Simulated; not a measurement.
# Simulated STM of H-type GdCl2, 2 layers, 3R stacking, part 2 of 3

Wanted: filled- and empty-state images of H-type GdCl2, 2 layers, 3R stacking.

Plane-wave DFT, LDA, built-in PAW (the session's first sound run).

So far. Step 2 (Relaxing the slab): The lattice constant a goes from 3.818 to 3.706 Å.

### 3. Band densities for the images

This step: plane-wave DFT, LDA, built-in PAW; Tersoff-Hamann images.

In the Tersoff-Hamann model the current follows the density of the states between the Fermi level and the bias, at the tip's place. That density is a faint tail, so the mesh is dense, empty bands are added and converged tightly, and narrow windows give the spectrum.

The cell differs from the one that the last finished run ended in (c 52.249 → 26.558 Å).

The input, input.yaml:

```yaml
crystal:
  lattice:
    - [3.7063790964, 0.0, 0.0]
    - [-1.8531895482, 3.2098184535, 0.0]
    - [0.0, 0.0, 26.558211249]
  atoms:
    - { symbol: Cl, position: [0.3333333333, 0.6666666667, 0.3200516752], spin: 0.01 }
    - { symbol: Gd, position: [0.0, 0.0, 0.3832925436], spin: 7.03 }
    - { symbol: Cl, position: [0.3333333333, 0.6666666667, 0.4464815874], spin: 0.01 }
    - { symbol: Cl, position: [0.6666666667, 0.3333333333, 0.5534970381], spin: 0.01 }
    - { symbol: Gd, position: [0.3333333333, 0.6666666667, 0.616702039], spin: 7.03 }
    - { symbol: Cl, position: [0.6666666667, 0.3333333333, 0.6799483248], spin: 0.01 }
magnetization:
  spin_polarized: true
kpoints:
  mp_grid: { grid: [18, 18, 1] }
hamiltonian:
  xc: lda
scf:
  occupations: { method: fermi_dirac, width: 0.05 }
  convergence: { dr2_threshold: 1.0e-09 }
  n_extra_bands: 13
efield:
  axis: 3
  dipole_correction: true
  ramp_position: 0.97
  ramp_width: 0.06
output:
  band_densities:
    - { e_range: [-1.2, 0] }
    - { e_range: [-2.0, 0] }
    - { e_range: [-2.8, 0] }
    - { e_range: [0, 1.2] }
    - { e_range: [0, 2.0] }
    - { e_range: [0, 2.8] }
    - { e_range: [-3.0, -2.8] }
    - { e_range: [-2.8, -2.6] }
    - { e_range: [-2.6, -2.4] }
    - { e_range: [-2.4, -2.2] }
    - { e_range: [-2.2, -2.0] }
    - { e_range: [-2.0, -1.8] }
    - { e_range: [-1.8, -1.6] }
    - { e_range: [-1.6, -1.4] }
    - { e_range: [-1.4, -1.2] }
    - { e_range: [-1.2, -1.0] }
    - { e_range: [-1.0, -0.8] }
    - { e_range: [-0.8, -0.6] }
    - { e_range: [-0.6, -0.4] }
    - { e_range: [-0.4, -0.2] }
    - { e_range: [-0.2, 0.0] }
    - { e_range: [0.0, 0.2] }
    - { e_range: [0.2, 0.4] }
    - { e_range: [0.4, 0.6] }
    - { e_range: [0.6, 0.8] }
    - { e_range: [0.8, 1.0] }
    - { e_range: [1.0, 1.2] }
    - { e_range: [1.2, 1.4] }
    - { e_range: [1.4, 1.6] }
    - { e_range: [1.6, 1.8] }
    - { e_range: [1.8, 2.0] }
    - { e_range: [2.0, 2.2] }
    - { e_range: [2.2, 2.4] }
    - { e_range: [2.4, 2.6] }
    - { e_range: [2.6, 2.8] }
    - { e_range: [2.8, 3.0] }
  band_residual_tolerance: 0.0001
  dos: { projected: true, e_range: [-5, 4] }
  write_potential: true
  write_density: true
  volumetric_format: npy
```

The run is started by

```bash
> dft run input.yaml --threads 4 --pin off --max-ram 6144MiB --backend cpu --events-out ev --progress --plain --runs-dir out
```

Numbers of over 12 decimals in the logs are rounded to 6 here.

What it wrote:

```text
Warning: the band count 45 (scf.n_extra_bands) hosts the net moment |M| = 14.1000 μB (N_el = 64) but caps the reachable moment at 2·n_bands − N_el = 26.0000 μB, below the 47 bands that the automatic rule leaves for it — a moment growing past the seed, or the majority channel's smearing tail, pins there with fewer empty majority states than that count leaves; raise or omit scf.n_extra_bands unless the cap is intended
Gd: projections on atomic orbitals take those of the free atom [Kr 4d10] 4f7 5s2 5p6 5d1 6s2, of charge +0.00 (hamiltonian.pseudopotentials.projection_atoms); the dataset's partial waves leave at most 2.5e-4 of an orbital's norm unspanned inside its sphere
[...]
Crystal: 6 atoms, lattice volume = 315.958 Å³
Basis set: ecut = 420 eV, 6209 PW (Γ)
Bands: 45, of which v1, the nominal top of the filled ones, is band 32 counted from 1 (31 counted from 0)
Symmetry: 6 space group operations
k-points: 37 of 324 (time reversal used)
[...]
Starting moments: Σ|m| = 14.1 μB on 6 of 6 sites
[...]
SCF iter   1: F=—  HF=-22441.500507 eV  |F-HF|=—  |Δ(HF+E_count)|=         —  Δρ=1.27e-2 (↑9.10e-3 ↓1.27e-2)  dr2=2.36e0  dr2_m=1.47e-1  M=14.498 μB ∫|m|=14.545 μB  β_m=1.00  ethr=3.10e-3  p=0.000 e·Å  D=3.19e-12 V/Å  ΔV_dip=-0.00 eV  dr2_dipole=4.85e-6  V_vac-E_F(+/−)=5.66/5.66 eV  ⟨swp⟩=8.2  Hψ=14711  notcnv=0
[...]
efield: sawtooth ramp at fractional position 0.9700 (set: `efield.ramp_position`, or a place that a band, a saddle search or an elastic batch's reference lends), width 0.0600; the density the first Hamiltonian is built on has a dipole p = 0.000 e·Å; the dipole correction subtracts the counter field D = 3.19e-12 V/Å, which shifts the + side's vacuum level by -0.00 eV against the − side's; the planar-averaged density in the ramp window peaks in size at 2.4e-7 e/Å³
[...]
SCF iter   2: F=—  HF=-22441.644474 eV  |F-HF|=—  |Δ(HF+E_count)|=   1.44e-1  Δρ=5.12e-3 (↑4.49e-3 ↓5.12e-3)  dr2=5.75e-1  dr2_m=8.23e-3  M=14.769 μB ∫|m|=14.848 μB  β_m=0.44  ethr=3.10e-3  p=0.000 e·Å  D=1.69e-5 V/Å  ΔV_dip=-0.00 eV  dr2_dipole=4.13e-6  V_vac-E_F(+/−)=4.95/4.95 eV  ⟨swp⟩=2.6  Hψ=6204  notcnv=0  defer=68
density mixer auto → msr1: a metal under ldos (density of states about μ 2.57 of a free-electron gas's, 58 screened modes)
SCF iter   3: F=—  HF=-22442.121890 eV  |F-HF|=—  |Δ(HF+E_count)|=   4.77e-1  Δρ=3.07e-3 (↑3.07e-3 ↓2.33e-3)  dr2=3.00e-2  dr2_m=1.11e-2  M=15.025 μB ∫|m|=15.119 μB  β_m=0.72  ethr=8.98e-4  p=0.000 e·Å  D=2.42e-5 V/Å  ΔV_dip=-0.00 eV  dr2_dipole=1.52e-6  V_vac-E_F(+/−)=4.33/4.33 eV  ⟨swp⟩=3.1  Hψ=6048  notcnv=0  defer=70
[...]
SCF iter  32: F=-22442.264119 eV  HF=-22442.264119 eV  |F-HF|=2.55e-11  |Δ(HF+E_count)|=   2.58e-9  Δρ=5.08e-8 (↑1.74e-8 ↓5.08e-8)  dr2=5.23e-12  dr2_m=2.59e-12  M=15.355 μB ∫|m|=15.452 μB  ethr=1.00e-12  p=-0.000 e·Å  D=-7.16e-5 V/Å  ΔV_dip=0.00 eV  dr2_dipole=4.55e-17  V_vac-E_F(+/−)=4.32/4.32 eV  ⟨swp⟩=1.6  Hψ=7639  notcnv=0
SCF 1 converged in 32 iterations: F = -22442.264119 eV  dr2 = 5.23e-12
[...]
NSCF: frozen V_eff on 37 k-points
efield: sawtooth ramp at fractional position 0.9700 (kept from the solve that this one continues, or follows in the run), width 0.0600; the density the first Hamiltonian is built on has a dipole p = -0.000 e·Å; the dipole correction subtracts the counter field D = -7.16e-5 V/Å, which shifts the + side's vacuum level by +0.00 eV against the − side's; the planar-averaged density in the ramp window peaks in size at 2.6e-7 e/Å³
SCF converged after 32 iterations
Magnetization: 15.3546 μB (39.6773 up, 24.3227 down)
Absolute magnetization: 15.4502 μB (∫|ρ↑−ρ↓|, with the PAW one-centre terms)
[...]
Per-site moments (μB) at R_I (Å): [(0.014539, 1.122123), (7.038142, 1.121772), (0.014858, 1.121772), (0.014008, 1.121880), (7.038644, 1.121880), (0.014630, 1.122159)]
Free energy (F): -22442.264119 eV
[...]
Internal energy: -22442.199370 eV  (E = F + TS)
E sigma→0 (E₀):  -22442.231744 eV
Entropy (-TS):   -0.064749 eV (-10.792 meV/atom)
Fermi energy:    1.920951 eV
Dipole field:    D = -0.000072 V/Å  (p = -0.000125 e·Å, saw-weighted, corrected)
Work function:   Φ+ = 4.3210 eV   Φ− = 4.3191 eV
Levels:          The Fermi level and band energies are counted from a zero that moves with the ramp; work functions are not
[...]
--- Band table (eV; the first three rows and the last of 74) ---
  k-point 0 ↑: bands = [... 28 lower, -2.5568, -2.5568, -2.5378, -2.5378, -2.3549, -2.1007, -2.1007, -2.0604, ... 9 higher]
  k-point 1 ↑: bands = [... 28 lower, -2.5805, -2.5650, -2.5350, -2.5152, -2.3598, -2.1374, -2.1238, -2.0820, ... 9 higher]
  k-point 2 ↑: bands = [... 28 lower, -2.6283, -2.6189, -2.4901, -2.4652, -2.3793, -2.2315, -2.1871, -2.1424, ... 9 higher]
  k-point 36 ↓: bands = [... 28 lower, 2.1206, 2.1228, 2.1238, 2.1277, 2.1902, 2.1907, 2.2873, 2.2878, ... 9 higher]
--- Band densities, each state counted as filled ---
  window                                       electrons  max residual (eV)  cut levels
  e_range: [-1.2, 0]                 1.703704 + 0.043210             1.9e-6           0
  e_range: [-2, 0]                   1.703704 + 0.043210             1.9e-6           0
  e_range: [-2.8, 0]                 1.703704 + 0.043210             1.9e-6           0
  e_range: [0, 1.2]                 0.296296 + 15.512346             3.1e-6           0
  e_range: [0, 2]                   0.888889 + 15.956790             3.1e-6           0
  e_range: [0, 2.8]                 3.765432 + 16.283951             3.1e-6           0
  e_range: [-3, -2.8]                0.000000 + 0.000000                  -           0
  e_range: [-2.8, -2.6]              0.000000 + 0.000000                  -           0
  e_range: [-2.6, -2.4]              0.000000 + 0.000000                  -           0
  e_range: [-2.4, -2.2]              0.000000 + 0.000000                  -           0
  e_range: [-2.2, -2]                0.000000 + 0.000000                  -           0
  e_range: [-2, -1.8]                0.000000 + 0.000000                  -           0
  e_range: [-1.8, -1.6]              0.000000 + 0.000000                  -           0
  e_range: [-1.6, -1.4]              0.000000 + 0.000000                  -           0
  e_range: [-1.4, -1.2]              0.000000 + 0.000000                  -           0
  e_range: [-1.2, -1]                0.000000 + 0.000000                  -           0
  e_range: [-1, -0.8]                0.000000 + 0.000000                  -           0
  e_range: [-0.8, -0.6]              0.000000 + 0.000000                  -           0
  e_range: [-0.6, -0.4]              0.685185 + 0.000000             1.9e-6           0
  e_range: [-0.4, -0.2]              0.685185 + 0.000000             1.8e-6           0
  e_range: [-0.2, 0]                 0.333333 + 0.043210             1.6e-6           0
  e_range: [0, 0.2]                  0.197531 + 2.993827             2.6e-6           0
  e_range: [0.2, 0.4]               0.077160 + 10.086420             5.6e-6           0
  e_range: [0.4, 0.6]                0.021605 + 0.904321             1.9e-6           0
  e_range: [0.6, 0.8]                0.000000 + 0.361111             1.5e-6           0
  e_range: [0.8, 1]                  0.000000 + 0.703704             1.3e-6           0
  e_range: [1, 1.2]                  0.000000 + 0.462963             1.1e-6           0
  e_range: [1.2, 1.4]                0.000000 + 0.336420             1.1e-6           0
  e_range: [1.4, 1.6]                0.024691 + 0.108025             1.3e-6           0
  e_range: [1.6, 1.8]                0.234568 + 0.000000             2.1e-6           0
  e_range: [1.8, 2]                  0.333333 + 0.000000             2.5e-6           0
  e_range: [2, 2.2]                  0.425926 + 0.003086             2.0e-6           0
  e_range: [2.2, 2.4]                0.641975 + 0.021605             2.4e-6           0
  e_range: [2.4, 2.6]                0.858025 + 0.092593             2.1e-6           0
  e_range: [2.6, 2.8]                0.950617 + 0.209877             2.0e-6           0
  e_range: [2.8, 3]                  0.685185 + 0.432099             2.6e-6           0
```

The job ended after 1.9 min (4 threads of Arm Neoverse V2, shared host; peak memory 1.4 GiB).

Numbers from this step:

```
energy at zero smearing   : -22442.2317 eV
total moment              : 15.35 μB
site moments              : 0.01454, 7.038, 0.01486, 0.01401, 7.039, 0.01463 μB
work function, upper face : 4.321 eV
dipole along the normal   : -1.25e-4 e·Å
decay constant at -1.2 V  : 1.328 Å⁻¹
decay constant at -2 V    : 1.328 Å⁻¹
decay constant at -2.8 V  : 1.328 Å⁻¹
decay constant at +1.2 V  : 1.107 Å⁻¹
decay constant at +2 V    : 0.8879 Å⁻¹
decay constant at +2.8 V  : 0.7867 Å⁻¹
```

Tip height over the top atom over a1 and a2. Constant current at the density 1.439e-06 e/Å^3, sample bias -1.2 V.

Ten even steps from '0' (3.42 Å) to '9' (3.59 Å):
```
3333333333333333333333333
3333322222222222222333333
3332222222222222222233333
3332211111111111122333333
3322111100000111122334444
3322110000000011223344444
4322110000000112234445544
4322100000000122344555554
4322100000001223455666655
4322100000012234566676665
4322100000122345677777765
4322100001223456788888765
4322110112234567888888765
4322111122345678999998765
4322111223456789999998765
4322112234567899999998765
4322222345678899999988765
4322223445678899999887654
3332333456678899998876654
3333334456778899988776544
3333344556678888887665544
3333344556677777776655443
3333344455666666665544433
3333344445555555554444333
3333333444444444444333333
```
Columns: a1 from 0 to 0.96; rows upwards: a2 from 0 to 0.96.

Tip height over the top atom over a1 and a2. Constant current at the density 1.985e-06 e/Å^3, sample bias -1.2 V, tip polarisation 0.4 along the up spin.

Ten even steps from '0' (3.42 Å) to '9' (3.59 Å):
```
3333333333333333333333333
3333222222222222222233333
3332222222222222222233333
3322211111111111122233333
3322111100000111122333443
3322110000000011223344444
4322110000000112234445544
4322100000000122344555554
4322100000001223455666655
4322100000012234566676665
4322100000122345677777765
4322100001223456778887765
4322110112234567888888765
4322111122345678999998765
4322111223456789999998765
4322112234567899999998765
4322222345677899999987765
4322223445678899999887654
3322233456678899998876654
3333334456778899988776544
3333334556677888877665543
3333344556677777776655443
3333344455666666665544433
3333334445555555554443333
3333333444444444444333333
```
Columns: a1 from 0 to 0.96; rows upwards: a2 from 0 to 0.96.

Tip height over the top atom over a1 and a2. Constant current at the density 1.985e-06 e/Å^3, sample bias -2.8 V, tip polarisation 0.4 along the up spin.

Ten even steps from '_' (3.42 Å) to '@' (3.59 Å):
```
--------------------------------------------------
--------::::::::::::::::::::::::::::::::----------
------::::::::::::::::::::::::::::::::::----------
----::::::........................::::::----------
----::::........__________........::::------====--
----::::....________________....::::----==========
==--::::....______________....::::--======++++====
==--::::..________________..::::--====++++++++++==
==--::::..______________..::::--==++++********++++
==--::::..____________..::::--==++******##******++
==--::::..__________..::::--==++**############**++
==--::::..________..::::--==++**####%%%%%%####**++
==--::::....__....::::--==++**##%%%%%%%%%%%%##**++
==--::::........::::--==++**##%%@@@@@@@@@@%%##**++
==--::::......::::--==++**##%%@@@@@@@@@@@@%%##**++
==--::::....::::--==++**##%%@@@@@@@@@@@@@@%%##**++
==--::::::::::--==++**####%%@@@@@@@@@@@@%%####**++
==--::::::::--====++**##%%%%@@@@@@@@@@%%%%##**++==
----::::::----==++****##%%%%@@@@@@@@%%%%##****++==
------------====++**####%%%%@@@@@@%%%%####**++====
------------==++++****####%%%%%%%%####****++++==--
----------====++++****##############****++++====--
----------======++++****************++++======----
------------======++++++++++++++++++======--------
--------------========================------------
```
Columns: a1 from 0 to 0.96; rows upwards: a2 from 0 to 0.96.

Tip height over the top atom over a1 and a2. Constant current at the density 1.439e-06 e/Å^3, sample bias -2 V.

Ten even steps from '_' (3.42 Å) to '@' (3.59 Å):
```
--------------------------------------------------
----------::::::::::::::::::::::::::::------------
------::::::::::::::::::::::::::::::::::----------
------::::........................::::------------
----::::........__________........::::----========
----::::....________________....::::----==========
==--::::....______________....::::--======++++====
==--::::..________________..::::--====++++++++++==
==--::::..______________..::::--==++++********++++
==--::::..____________..::::--==++******##******++
==--::::..__________..::::--==++**############**++
==--::::..________..::::--==++**##%%%%%%%%%%##**++
==--::::....__....::::--==++**##%%%%%%%%%%%%##**++
==--::::........::::--==++**##%%@@@@@@@@@@%%##**++
==--::::......::::--==++**##%%@@@@@@@@@@@@%%##**++
==--::::....::::--==++**##%%@@@@@@@@@@@@@@%%##**++
==--::::::::::--==++**##%%%%@@@@@@@@@@@@%%%%##**++
==--::::::::--====++**##%%%%@@@@@@@@@@%%%%##**++==
------::------==++****##%%%%@@@@@@@@%%%%##****++==
------------====++**####%%%%@@@@@@%%%%####**++====
----------====++++****##%%%%%%%%%%%%##****++++====
----------====++++****##############****++++====--
----------======++++****************++++======----
----------========++++++++++++++++++========------
--------------========================------------
```
Columns: a1 from 0 to 0.96; rows upwards: a2 from 0 to 0.96.

Density over a1 and a2. Constant height 3.5 Å over the top atom, sample bias -1.2 V.

Ten even steps from '0' (1.17 × 1e-6 e/Å³) to '9' (1.87 × 1e-6 e/Å³):
```
3222222223333333222222223
3222222222222222222222233
3222221111111111122222333
3222111111111111112223333
3222111000000011122233333
3221110000000011122333333
3221100000000011223344443
3221100000000112234444444
3321100000001123344555544
3321100000011233455666554
4321100000112344566776654
4321100001123455677777655
4321100011234567788887765
4321111112345678899988765
3321111123345788999988754
3221111223456789999987654
3222122234567899999987654
3222222344567899999876544
3222223345677899998776543
3222233445677888887765443
3222333445667788776654433
3223333445566777665544333
3233333444555665554443333
3333333344445554444333333
3333333333344443333333333
```
Columns: a1 from 0 to 0.96; rows upwards: a2 from 0 to 0.96.

The local density of states 4 A over the top atom by energy, zero at the Fermi level; values in e/(Å³ eV):

| energy (eV) | mean over the cell | over Cl (atom 6) | over Gd (atom 5) |
| --- | --- | --- | --- |
| -2.90 | 0 | 0 | 0 |
| -2.70 | 0 | 0 | 0 |
| -2.50 | 0 | 0 | 0 |
| -2.30 | 0 | 0 | 0 |
| -2.10 | 0 | 0 | 0 |
| -1.90 | 0 | 0 | 0 |
| -1.70 | 0 | 0 | 0 |
| -1.50 | 0 | 0 | 0 |
| -1.30 | 0 | 0 | 0 |
| -1.10 | 0 | 0 | 0 |
| -0.90 | 0 | 0 | 0 |
| -0.70 | 0 | 0 | 0 |
| -0.50 | 8.3e-7 | 9.6e-7 | 5.9e-7 |
| -0.30 | 4.9e-7 | 4.9e-7 | 4.9e-7 |
| -0.10 | 5.6e-7 | 7.4e-7 | 4.5e-7 |
| 0.10 | 2.0e-6 | 2.5e-6 | 1.9e-6 |
| 0.30 | 5.4e-6 | 6.6e-6 | 4.8e-6 |
| 0.50 | 1.1e-6 | 1.3e-6 | 9.9e-7 |
| 0.70 | 9.1e-7 | 1.1e-6 | 6.1e-7 |
| 0.90 | 1.5e-6 | 1.5e-6 | 1.4e-6 |
| 1.10 | 1.5e-6 | 1.9e-6 | 1.3e-6 |
| 1.30 | 1.2e-5 | 1.4e-5 | 1.1e-5 |

Table of spin polarisation of the vacuum states at 4 A by energy, zero at the Fermi level:

| energy (eV) | mean over the cell | over Cl (atom 6) | over Gd (atom 5) |
| --- | --- | --- | --- |
| -2.90 | - | - | - |
| -2.70 | - | - | - |
| -2.50 | - | - | - |
| -2.30 | - | - | - |
| -2.10 | - | - | - |
| -1.90 | - | - | - |
| -1.70 | - | - | - |
| -1.50 | - | - | - |
| -1.30 | - | - | - |
| -1.10 | - | - | - |
| -0.90 | - | - | - |
| -0.70 | - | - | - |
| -0.50 | 1 | 1 | 1 |
| -0.30 | 1 | 1 | 1 |
| -0.10 | 0.774 | 0.830 | 0.719 |
| 0.10 | 0.482 | 0.528 | 0.310 |
| 0.30 | 0.0875 | 0.0392 | 0.118 |
| 0.50 | 0.837 | 0.797 | 0.911 |
| 0.70 | -1 | -1 | -1 |
| 0.90 | -1 | -1 | -1 |
| 1.10 | -1 | -1 | -1 |
| 1.30 | -1 | -1 | -1 |

States from -2 to 0 eV. The planar mean of the window's density by height over the top atom:

| height over the top atom (Å) | planar mean of the window's density (e/Å³) |
| --- | --- |
| 1.50 | 3.8e-4 |
| 1.75 | 1.9e-4 |
| 2.00 | 9.3e-5 |
| 2.25 | 4.6e-5 |
| 2.50 | 2.3e-5 |
| 2.75 | 1.1e-5 |
| 3.00 | 5.6e-6 |
| 3.25 | 2.8e-6 |
| 3.50 | 1.4e-6 |
| 3.75 | 7.3e-7 |
| 4.00 | 3.8e-7 |
| 4.25 | 1.9e-7 |
| 4.50 | 1.0e-7 |
| 4.75 | 5.3e-8 |
| 5.00 | 2.8e-8 |
| 5.25 | 1.5e-8 |
| 5.50 | 7.9e-9 |
| 5.75 | 4.2e-9 |
| 6.00 | 2.3e-9 |
| 6.25 | 1.2e-9 |
| 6.50 | 6.7e-10 |
| 6.75 | 3.6e-10 |
| 7.00 | 2.0e-10 |

Projected DOS per atom over height of the atomic layer and energy from the Fermi level. Layers: Cl Gd Cl Cl Gd Cl from below.

Ten even steps from '0' (0.0 states/eV) to '9' (15.8 states/eV), each cell a mean:
```
000000
000000
000000
040040
090090
000000
010010
000000
000000
000000
000000
000000
000000
000000
000000
000000
000000
000000
000000
121121
181181
111010
```
Columns: height of the atomic layer (Å) from 8.5 to 18.1 (not evenly spaced); rows upwards: energy from the Fermi level (eV) from -4.97 to 1.47.

(Continued in part 3 of 3.)

[Logs are printed without paths, hosts, clocks, repeated set-up lines and the standing remarks that a program may print on its own settings, such as how far it seeks lower states.]

[Hosts, paths, dates, database ids (printed as entryN), source tags and the programs' standing remarks are cut or masked in the printed files.]
